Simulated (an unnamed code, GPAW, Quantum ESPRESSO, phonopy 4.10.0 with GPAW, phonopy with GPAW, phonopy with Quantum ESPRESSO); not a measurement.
# YGaS3 (Pm-3m): modes at Γ in several programs, part 2 of 2

Is this structure of YGaS3 (Pm-3m) stable at the zone centre, and do the programs agree?

Quantum ESPRESSO 7.5; DFT PBE, scalar-relativistic, plane waves, JTH PAW pseudopotentials (first level; the others are named where they enter).

So far, highest optical zone-centre mode (no LO-TO term) (cm⁻¹): step 5 (force constants by phonopy, Quantum ESPRESSO PBE (own cell)) 363.

The structure was built from a prototype and need not be the compound's stable phase.

### 7. Forces on displaced atoms, GPAW PBE (own cell)

Level of this step: DFT PBE, scalar-relativistic, plane waves, GPAW PAW setups (GPAW).

forces.py reads:

```python
import os
import numpy as np
from ase.io import read, write
from gpaw import GPAW, PW, FermiDirac
from glob import glob
from ase.parallel import parprint, world

def calculator(label):
    return GPAW(mode=PW(500), xc='PBE', kpts={'size': (8, 8, 8), 'gamma': True}, occupations=FermiDirac(0.1),
                convergence={'forces': 1e-4, 'density': 1e-7}, maxiter=200, txt=label + '.txt')

forces = []
for name in sorted(glob('POSCAR-*')):
    atoms = read(name, format='vasp')
    atoms.calc = calculator(name.replace('POSCAR', 'disp'))
    forces.append(atoms.get_forces())
    parprint(name, 'energy', round(atoms.get_potential_energy(), 6), 'eV  largest force', round(float(abs(forces[-1]).max()), 5), 'eV/A', flush=True)
if world.rank == 0:
    np.save('forces.npy', np.array(forces))
```

POSCAR reads:

```
Y  Ga S 
 1.0000000000000000
     4.7098103999999985    0.0000000000000000    0.0000000000000000
     0.0000000000000000    4.7098103999999985    0.0000000000000000
     0.0000000000000000    0.0000000000000000    4.7098103999999985
 Y   Ga  S  
   1   1   3
Direct
  0.0000000000000000  0.0000000000000000  0.0000000000000000
  0.5000000000000000  0.5000000000000000  0.5000000000000000
  0.5000000000000000  0.5000000000000000  0.0000000000000000
  0.5000000000000000  0.0000000000000000  0.5000000000000000
  0.0000000000000000  0.5000000000000000  0.5000000000000000
```

displace.py reads:

```python
import phonopy
from phonopy.interface.calculator import read_crystal_structure, write_supercells_with_displacements

cell, info = read_crystal_structure('POSCAR', interface_mode='vasp')
ph = phonopy.Phonopy(cell, supercell_matrix=[1, 1, 1], primitive_matrix='P')
ph.generate_displacements(distance=0.02)
write_supercells_with_displacements('vasp', ph.supercell, ph.supercells_with_displacements)
ph.save('phonopy_disp.yaml')
print(len(ph.supercells_with_displacements), 'displaced supercells of', len(ph.supercell), 'atoms')
```

Started as:

```bash
$ python displace.py
$ mpirun -n 4 gpaw python forces.py
```

The log of the run:

```text
POSCAR-001 energy -23.64654 eV  largest force 0.07016 eV/A
POSCAR-002 energy -23.644534 eV  largest force 0.17912 eV/A
POSCAR-003 energy -23.644711 eV  largest force 0.19424 eV/A
```

Numbers from this step:

```
net force left over, by displaced cell : 1.00e-5, 0, 0 eV/Å
```

The largest force components lie between 0.070 and 0.19 eV/Å.

### 8. Force constants by phonopy, GPAW PBE (own cell)

phonons.py reads:

```python
import numpy as np
import phonopy

ph = phonopy.load('phonopy_disp.yaml', produce_fc=False, is_nac=False)
f = np.load('forces.npy')
ph.forces = f - f.mean(axis=1, keepdims=True)
ph.produce_force_constants()
ph.symmetrize_force_constants()
ph.run_qpoints([[0, 0, 0]])
print('THz', np.round(ph.qpoints.frequencies[0], 3))
ph.set_irreps([0, 0, 0], degeneracy_tolerance=0.05)
ph.show_irreps()
```

Started as:

```bash
$ python phonons.py
```

The log of the run:

```text
THz [-5.073 -5.073 -5.073 -4.879 -4.879 -4.879 -0.     0.     0.     1.954
  1.954  1.954 11.434 11.434 11.434]

-------------------------------
  Irreducible representations
-------------------------------
q-point: [0. 0. 0.]
Point group: m-3m
Point group at q-point: m-3m

Original rotation matrices:

     1         2         3         4         5         6
 --------  --------  --------  --------  --------  --------
  1  0  0  -1  0  0   0 -1  0   0  1  0  -1  0  0   1  0  0
  0  1  0   0 -1  0   1  0  0  -1  0  0   0 -1  0   0  1  0
  0  0  1   0  0 -1   0  0  1   0  0 -1   0  0  1   0  0 -1

     7         8         9        10        11        12
 --------  --------  --------  --------  --------  --------
  0  1  0   0 -1  0   1  0  0  -1  0  0   0 -1  0   0  1  0
 -1  0  0   1  0  0   0 -1  0   0  1  0  -1  0  0   1  0  0
  0  0  1   0  0 -1   0  0 -1   0  0  1   0  0 -1   0  0  1

    13        14        15        16        17        18
 --------  --------  --------  --------  --------  --------
 -1  0  0   1  0  0   0  1  0   0 -1  0   0  0  1   0  0 -1
  0  1  0   0 -1  0   1  0  0  -1  0  0   1  0  0  -1  0  0
  0  0 -1   0  0  1   0  0 -1   0  0  1   0  1  0   0 -1  0

    19        20        21        22        23        24
 --------  --------  --------  --------  --------  --------
  0  0  1   0  0 -1   0  0  1   0  0 -1   0  0  1   0  0 -1
  0 -1  0   0  1  0  -1  0  0   1  0  0   0  1  0   0 -1  0
  1  0  0  -1  0  0   0 -1  0   0  1  0  -1  0  0   1  0  0

    25        26        27        28        29        30
 --------  --------  --------  --------  --------  --------
  0  0 -1   0  0  1   0  0 -1   0  0  1   0  0 -1   0  0  1
  1  0  0  -1  0  0   0 -1  0   0  1  0  -1  0  0   1  0  0
  0 -1  0   0  1  0  -1  0  0   1  0  0   0  1  0   0 -1  0

    31        32        33        34        35        36
 --------  --------  --------  --------  --------  --------
  0  0 -1   0  0  1   0  1  0   0 -1  0   1  0  0  -1  0  0
[...]
37        38        39        40        41        42
 --------  --------  --------  --------  --------  --------
[...]
43        44        45        46        47        48
 --------  --------  --------  --------  --------  --------
[...]
Transformation matrix:

 1.000  0.000  0.000
 0.000  1.000  0.000
 0.000  0.000  1.000

Rotation matrices after transformation matrix:

     E         i        C4        S4       C4^2       sgh
 --------  --------  --------  --------  --------  --------
[...]
C4        S4       C4^2       sgh       C2        sgd
 --------  --------  --------  --------  --------  --------
[...]
C4^2       sgh       C2        sgd       C3        S6
 --------  --------  --------  --------  --------  --------
[...]
C2        sgd       C3        S6        C4        S4
 --------  --------  --------  --------  --------  --------
[...]
C3        S6        C2        sgd       C3        S6
 --------  --------  --------  --------  --------  --------
[...]
C4        S4        C3        S6        C4        S4
 --------  --------  --------  --------  --------  --------
[...]
0  1  0   0 -1  0   0  0  1   0  0 -1   0  0  1   0  0 -1
  1  0  0  -1  0  0   1  0  0  -1  0  0   0 -1  0   0  1  0

    C3        S6        C2        sgd       C3        S6
 --------  --------  --------  --------  --------  --------
  0 -1  0   0  1  0  -1  0  0   1  0  0   0 -1  0   0  1  0
  0  0  1   0  0 -1   0  0  1   0  0 -1   0  0 -1   0  0  1
 -1  0  0   1  0  0   0  1  0   0 -1  0   1  0  0  -1  0  0

    C2        sgd       C3        S6        C4        S4
 --------  --------  --------  --------  --------  --------
 -1  0  0   1  0  0   0  1  0   0 -1  0   1  0  0  -1  0  0
  0  0 -1   0  0  1   0  0 -1   0  0  1   0  0 -1   0  0  1
  0 -1  0   0  1  0  -1  0  0   1  0  0   0  1  0   0 -1  0

Character table:

  1 (  -5.073): T1u
    ( 3,   0.0) ( 3, 180.0) ( 1,   0.0) ( 1, 180.0) ( 1, 180.0) ( 1,   0.0)
    ( 1,   0.0) ( 1, 180.0) ( 1, 180.0) ( 1,   0.0) ( 1, 180.0) ( 1,   0.0)
    ( 1, 180.0) ( 1,   0.0) ( 1, 180.0) ( 1,   0.0) ( 0,   0.0) ( 0,   0.0)
    ( 1, 180.0) ( 1,   0.0) ( 0,   0.0) ( 0,   0.0) ( 1,   0.0) ( 1, 180.0)
    ( 0,   0.0) ( 0,   0.0) ( 1, 180.0) ( 1,   0.0) ( 0,   0.0) ( 0,   0.0)
    ( 1,   0.0) ( 1, 180.0) ( 0,   0.0) ( 0,   0.0) ( 1,   0.0) ( 1, 180.0)
    ( 0,   0.0) ( 0,   0.0) ( 1, 180.0) ( 1,   0.0) ( 0,   0.0) ( 0,   0.0)
    ( 1, 180.0) ( 1,   0.0) ( 0,   0.0) ( 0,   0.0) ( 1,   0.0) ( 1, 180.0)

  4 (  -4.879): T2u
    ( 3,   0.0) ( 3, 180.0) ( 1, 180.0) ( 1,   0.0) ( 1, 180.0) ( 1,   0.0)
    ( 1, 180.0) ( 1,   0.0) ( 1, 180.0) ( 1,   0.0) ( 1,   0.0) ( 1, 180.0)
    ( 1, 180.0) ( 1,   0.0) ( 1,   0.0) ( 1, 180.0) ( 0,   0.0) ( 0,   0.0)
    ( 1,   0.0) ( 1, 180.0) ( 0,   0.0) ( 0,   0.0) ( 1, 180.0) ( 1,   0.0)
    ( 0,   0.0) ( 0,   0.0) ( 1,   0.0) ( 1, 180.0) ( 0,   0.0) ( 0,   0.0)
    ( 1, 180.0) ( 1,   0.0) ( 0,   0.0) ( 0,   0.0) ( 1, 180.0) ( 1,   0.0)
    ( 0,   0.0) ( 0,   0.0) ( 1,   0.0) ( 1, 180.0) ( 0,   0.0) ( 0,   0.0)
    ( 1,   0.0) ( 1, 180.0) ( 0,   0.0) ( 0,   0.0) ( 1, 180.0) ( 1,   0.0)

  7 (  -0.000): T1u
[...]
10 (   1.954): T1u
[...]
13 (  11.434): T1u
    ( 3,   0.0) ( 3, 180.0) ( 1,   0.0) ( 1, 180.0) ( 1, 180.0) ( 1,   0.0)
    ( 1,   0.0) ( 1, 180.0) ( 1, 180.0) ( 1,   0.0) ( 1, 180.0) ( 1,   0.0)
    ( 1, 180.0) ( 1,   0.0) ( 1, 180.0) ( 1,   0.0) ( 0,   0.0) ( 0,   0.0)
    ( 1, 180.0) ( 1,   0.0) ( 0,   0.0) ( 0,   0.0) ( 1,   0.0) ( 1, 180.0)
    ( 0,   0.0) ( 0,   0.0) ( 1, 180.0) ( 1,   0.0) ( 0,   0.0) ( 0,   0.0)
    ( 1,   0.0) ( 1, 180.0) ( 0,   0.0) ( 0,   0.0) ( 1,   0.0) ( 1, 180.0)
    ( 0,   0.0) ( 0,   0.0) ( 1, 180.0) ( 1,   0.0) ( 0,   0.0) ( 0,   0.0)
    ( 1, 180.0) ( 1,   0.0) ( 0,   0.0) ( 0,   0.0) ( 1,   0.0) ( 1, 180.0)
```

Worked out from the results:

| Property | Result |
| --- | --- |
| highest optical zone-centre mode (no LO-TO term) | 381.4 cm⁻¹ |
| lowest optical zone-centre mode | -169.2 cm⁻¹ |

No LO-TO term; unit eigenvectors of the mass-weighted matrix. Modes at Γ, with each element's share of the kinetic energy (negative means imaginary):

| mode | frequency (cm⁻¹) | symmetry | Y % | Ga % | S % |
| --- | --- | --- | --- | --- | --- |
| 1 | -169.2 | T1u | 41 | 1 | 58 |
| 2 | -169.2 | T1u | 41 | 1 | 58 |
| 3 | -169.2 | T1u | 41 | 1 | 58 |
| 4 | -162.8 | T2u | 0 | 0 | 100 |
| 5 | -162.8 | T2u | 0 | 0 | 100 |
| 6 | -162.8 | T2u | 0 | 0 | 100 |
| 7 | 0.0 | T1u | 35 | 27 | 38 |
| 8 | 0.0 | T1u | 35 | 27 | 38 |
| 9 | 0.0 | T1u | 35 | 27 | 38 |
| 10 | 65.2 | T1u | 24 | 56 | 20 |
| 11 | 65.2 | T1u | 24 | 56 | 20 |
| 12 | 65.2 | T1u | 24 | 56 | 20 |
| 13 | 381.4 | T1u | 0 | 16 | 84 |
| 14 | 381.4 | T1u | 0 | 16 | 84 |
| 15 | 381.4 | T1u | 0 | 16 | 84 |

Displacements in mode 3 (-169.2 cm⁻¹), the largest set to 1:
```
Y1   0.00  0.72  0.62
Ga2  0.00  0.09  0.08
S3   0.00 -1.00 -0.18
S4   0.00 -0.21 -0.87
S5   0.00 -1.00 -0.87
```

Displacements in mode 4 (-162.8 cm⁻¹), the largest set to 1:
```
Y1   0.00  0.00  0.00
Ga2  0.00  0.00  0.00
S3  -0.42 -1.00  0.00
S4   0.42  0.00 -0.58
S5   0.00  1.00  0.58
```

The highest optical mode goes from 363 cm⁻¹ in the first level to 381 cm⁻¹, in a cell 1.1 % larger.

### 9. The two compared: Quantum ESPRESSO PBE JTH PAW 50 (own cell) and GPAW PBE 500 (own cell)

Both runs label their modes, so like is set beside like.

Numbers from this step:

```yaml
root_mean_square_difference: 9.67 cm⁻¹
largest_difference: 18.48 cm⁻¹
```

Optical modes, paired by symmetry label. Frequencies side by side, by row:

```csv
q (reciprocal lattice),mode,Quantum ESPRESSO PBE JTH PAW 50 (own cell) (cm⁻¹),GPAW PBE 500 (own cell) (cm⁻¹)
0 0 0,1,-166.1,-169.2
0 0 0,2,-166.1,-169.2
0 0 0,3,-166.1,-169.2
0 0 0,4,-160.4,-162.8
0 0 0,5,-160.4,-162.8
0 0 0,6,-160.4,-162.8
0 0 0,10,69.29,65.17
0 0 0,11,69.29,65.17
0 0 0,12,69.29,65.17
0 0 0,13,362.9,381.4
0 0 0,14,362.9,381.4
0 0 0,15,362.9,381.4
```

The largest difference on the solved modes is 18.5 cm⁻¹, 5.1 % of the first level's highest frequency, on a mode that goes from 363 to 381 cm⁻¹.

### 10. Displaced cells, GPAW PBE dzp

Atomic orbitals (dzp) on a grid make a smaller and less complete basis than plane waves.

This step: DFT PBE, scalar-relativistic, numerical atomic orbitals (dzp), GPAW PAW setups (GPAW 26.7.0).

forces.py, as its differences from that of step 7:

```diff
@@ -3,3 +3,3 @@
 from ase.io import read, write
-from gpaw import GPAW, PW, FermiDirac
+from gpaw import GPAW, FermiDirac
 from glob import glob
@@ -8,4 +8,4 @@
 def calculator(label):
-    return GPAW(mode=PW(500), xc='PBE', kpts={'size': (8, 8, 8), 'gamma': True}, occupations=FermiDirac(0.1),
-                convergence={'forces': 1e-4, 'density': 1e-7}, maxiter=200, txt=label + '.txt')
+    return GPAW(mode='lcao', basis='dzp', h=0.14, xc='PBE', kpts={'size': (8, 8, 8), 'gamma': True},
+                occupations=FermiDirac(0.1), convergence={'density': 1e-7}, maxiter=200, txt=label + '.txt')
```

POSCAR reads:

```
Y  Ga S 
 1.0000000000000000
     4.6930877000000040    0.0000000000000000    0.0000000000000000
     0.0000000000000000    4.6930877000000040    0.0000000000000000
     0.0000000000000000    0.0000000000000000    4.6930877000000040
 Y   Ga  S  
   1   1   3
Direct
  0.0000000000000000  0.0000000000000000  0.0000000000000000
  0.5000000000000000  0.5000000000000000  0.5000000000000000
  0.5000000000000000  0.5000000000000000  0.0000000000000000
  0.5000000000000000  0.0000000000000000  0.5000000000000000
  0.0000000000000000  0.5000000000000000  0.5000000000000000
```

displace.py is that of step 7.

Started as:

```bash
$ python displace.py
$ mpirun -n 4 gpaw python forces.py
```

The log of the run:

```text
POSCAR-001 energy -22.821774 eV  largest force 0.06086 eV/A
POSCAR-002 energy -22.819631 eV  largest force 0.20936 eV/A
POSCAR-003 energy -22.82011 eV  largest force 0.21175 eV/A
```

Numbers from this step:

```yaml
net_force_left_over_by_displaced_cell: 0.00126, 0.00163, 0.00762 eV/Å
```

The largest force components lie between 0.061 and 0.21 eV/Å.

### 11. Force constants by phonopy, GPAW PBE dzp

phonons.py is that of step 8.

Started as:

```bash
$ python phonons.py
```

The log of the run:

```text
THz [-5.218 -5.218 -5.218 -5.039 -5.039 -5.039 -0.     0.     0.     1.536
  1.536  1.536 12.065 12.065 12.065]

-------------------------------
  Irreducible representations
-------------------------------
q-point: [0. 0. 0.]
Point group: m-3m
Point group at q-point: m-3m

Original rotation matrices:

     1         2         3         4         5         6
 --------  --------  --------  --------  --------  --------
  1  0  0  -1  0  0   0 -1  0   0  1  0  -1  0  0   1  0  0
  0  1  0   0 -1  0   1  0  0  -1  0  0   0 -1  0   0  1  0
  0  0  1   0  0 -1   0  0  1   0  0 -1   0  0  1   0  0 -1

     7         8         9        10        11        12
 --------  --------  --------  --------  --------  --------
[...]
13        14        15        16        17        18
 --------  --------  --------  --------  --------  --------
[...]
37        38        39        40        41        42
[...]
43        44        45        46        47        48
[...]
Transformation matrix:

 1.000  0.000  0.000
 0.000  1.000  0.000
[...]
C2        sgd       C3        S6        C4        S4
[...]
C3        S6        C2        sgd       C3        S6
[...]
C4        S4        C3        S6        C4        S4
[...]
C3        S6        C2        sgd       C3        S6
 --------  --------  --------  --------  --------  --------
[...]
C2        sgd       C3        S6        C4        S4
 --------  --------  --------  --------  --------  --------
[...]
0  0 -1   0  0  1   0  0 -1   0  0  1   0  0 -1   0  0  1
  0 -1  0   0  1  0  -1  0  0   1  0  0   0  1  0   0 -1  0

Character table:

  1 (  -5.218): T2u
    ( 3,   0.0) ( 3, 180.0) ( 1, 180.0) ( 1,   0.0) ( 1, 180.0) ( 1,   0.0)
    ( 1, 180.0) ( 1,   0.0) ( 1, 180.0) ( 1,   0.0) ( 1,   0.0) ( 1, 180.0)
    ( 1, 180.0) ( 1,   0.0) ( 1,   0.0) ( 1, 180.0) ( 0,   0.0) ( 0,   0.0)
[...]
4 (  -5.039): T1u
[...]
7 (  -0.000): T1u
[...]
10 (   1.536): T1u
[...]
13 (  12.065): T1u
[...]
( 0,   0.0) ( 0,   0.0) ( 1, 180.0) ( 1,   0.0) ( 0,   0.0) ( 0,   0.0)
    ( 1, 180.0) ( 1,   0.0) ( 0,   0.0) ( 0,   0.0) ( 1,   0.0) ( 1, 180.0)
```

Numbers from this step:

```
highest optical zone-centre mode (no LO-TO term) : 402.4 cm⁻¹
lowest optical zone-centre mode                  : -174.1 cm⁻¹
```

No LO-TO term; unit eigenvectors of the mass-weighted matrix. The modes at Γ (shares of kinetic energy by element, %) (negative means imaginary):

```
mode  frequency (cm⁻¹)  symmetry  Y %  Ga %  S %
   1            -174.1       T2u    0     0  100
   2            -174.1       T2u    0     0  100
   3            -174.1       T2u    0     0  100
   4            -168.1       T1u   36     2   62
   5            -168.1       T1u   36     2   62
   6            -168.1       T1u   36     2   62
   7               0.0       T1u   35    27   38
   8               0.0       T1u   35    27   38
   9               0.0       T1u   35    27   38
  10              51.2       T1u   29    53   18
  11              51.2       T1u   29    53   18
  12              51.2       T1u   29    53   18
  13             402.4       T1u    0    18   82
  14             402.4       T1u    0    18   82
  15             402.4       T1u    0    18   82
```

The highest optical mode goes from 363 cm⁻¹ in the first level to 402 cm⁻¹ in the same cell.

### 12. Side by side: Quantum ESPRESSO PBE JTH PAW 50 (own cell) and GPAW PBE dzp

Numbers from this step:

```
root-mean-square difference : 22.8 cm⁻¹
largest difference          : 39.53 cm⁻¹
```

Optical modes, paired by symmetry label. Frequencies side by side, by row:

```csv
q (reciprocal lattice),mode,Quantum ESPRESSO PBE JTH PAW 50 (own cell) (cm⁻¹),GPAW PBE dzp (cm⁻¹)
0 0 0,1,-166.1,-168.1
0 0 0,2,-166.1,-168.1
0 0 0,3,-166.1,-168.1
0 0 0,4,-160.4,-174.1
0 0 0,5,-160.4,-174.1
0 0 0,6,-160.4,-174.1
0 0 0,10,69.29,51.24
0 0 0,11,69.29,51.24
0 0 0,12,69.29,51.24
0 0 0,13,362.9,402.4
0 0 0,14,362.9,402.4
0 0 0,15,362.9,402.4
```

The largest difference on the solved modes is 39.5 cm⁻¹, 11 % of the first level's highest frequency, on a mode that goes from 363 to 402 cm⁻¹.

### 13. The ladder

Results are set side by side.

Optical modes at the zone centre, no LO-TO term. Levels:

```csv
level,volume (Å³/atom),highest (cm⁻¹),median (cm⁻¹),lowest optical (cm⁻¹),imaginary modes
Quantum ESPRESSO PBE JTH PAW 50 (own cell),20.67,362.9,-45.5,-166.1,6
GPAW PBE 500 (own cell),20.89,381.4,-48.8,-169.2,6
GPAW PBE dzp,20.67,402.4,-58.4,-174.1,6
```

The highest mode spans 362.9 to 402.4 cm⁻¹ over the rows.

### 14. Summary of results

| Quantity | Value |
| --- | --- |
| space group after relaxation | Pm-3m |
| highest and lowest optical mode, Quantum ESPRESSO PBE JTH PAW 50 (own cell) | 363 and -166 cm⁻¹ |
| highest and lowest optical mode, GPAW PBE 500 (own cell) | 381 and -169 cm⁻¹ |
| highest and lowest optical mode, GPAW PBE dzp | 402 and -174 cm⁻¹ |
| highest optical zone-centre mode (no LO-TO term) (first level) | 362.9 cm⁻¹ |

**Reading.** With Quantum ESPRESSO PBE the optical modes of YGaS3 at the zone centre run from 166i to 363 cm⁻¹, so the structure is a saddle point at this level. In the first level's cell, GPAW PBE dzp misses Quantum ESPRESSO PBE JTH PAW 50 by 6.3 % of its highest frequency (root mean square). Each in its own relaxed cell, GPAW PBE 500 misses Quantum ESPRESSO PBE JTH PAW 50 by 2.7 % of its highest frequency (root mean square). GPAW PBE 500 (own cell) and GPAW PBE dzp stand 3.8 % apart by the same measure. Imaginary modes count as negative numbers here; near zero a small change of the force constants moves a frequency far, so these shares overstate differences in soft modes and another measure could rank the levels otherwise. Every level has imaginary modes at the zone centre, so this structure is a saddle point. These are harmonic frequencies at zero temperature: anharmonic shifts and linewidths and thermal expansion are left out. In a metal the frequencies hang on the k mesh and the smearing, most of all near Kohn anomalies. The structure is a hypothetical one, built on a prototype. The electrons are smeared by 0.1 eV in the forces, which acts like an electron temperature; in a metal or semimetal, modes can move by several per cent with it and with the k mesh.

[Host names and launcher messages were left out of these logs when they were recorded.]

[Logs are printed without paths, hosts, clocks, repeated set-up lines and the standing remarks that a program may print on its own settings, such as how far it seeks lower states.]

[Hosts, paths, dates, database ids (printed as entryN), source tags and the programs' standing remarks are cut or masked in the printed files.]
